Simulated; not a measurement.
Entries from a set of simulations; values are calculated unless marked as measured.

**Surface bands of Li(111), 15 layers**

The cell holds 15 atoms: 15 Li. Cell: a = 4.936 Å, b = 4.936 Å, c = 32.105 Å, α = 90.0°, β = 90.0°, γ = 60.0°. Vacuum lies along c.

- method: plane-wave DFT, PBE, built-in PAW
- program: unnamed code
- settings of one run: cutoff 420 eV, 12×12×1 k-mesh, Fermi-Dirac occupations, smearing width 0.05 eV, surface Li(111), 15 layers
- cost: 3 runs, 8.7 min in all on 2 threads of AMD EPYC 7R43, shared host (the runs of this entry)
- notes: The program’s warnings: xc potential rough in thin density. The in-plane lattice is held at a typed value, so part of the relaxation answers the strain against the functional’s own lattice constant. Image-potential states are missing at this level, since the potential falls off too fast in the vacuum.
- work function: 2.91 eV
- surface-weighted level nearest the Fermi level at the zone centre: 1.54 eV
- surface-weighted level nearest the Fermi level at K: -0.576 eV
- surface-weighted level nearest the Fermi level at M: 1.73 eV

4 levels at the symmetry points, from 3 eV under the Fermi level to 2.0 eV over it, pass the bound for weight on the outer layers; the nearest lies at -0.58 eV at K. Levels are listed where the outer two layers of both faces together hold 0.3 more of the projected weight than an even spread would give them (0.9 at most); these levels are without spin-orbit coupling; free-electron-like surface states are only partly caught by such projections, and levels that are merely confined by the slab can pass too.

[Hosts, paths, dates, database ids (printed as entryN), source tags and the programs' standing remarks are cut or masked in the printed files.]

[Maps of the electrostatic potential energy from the program leave out the sawtooth potential of an applied field or a dipole correction, so their vacuum need not be flat; planar profiles and work functions include it.]
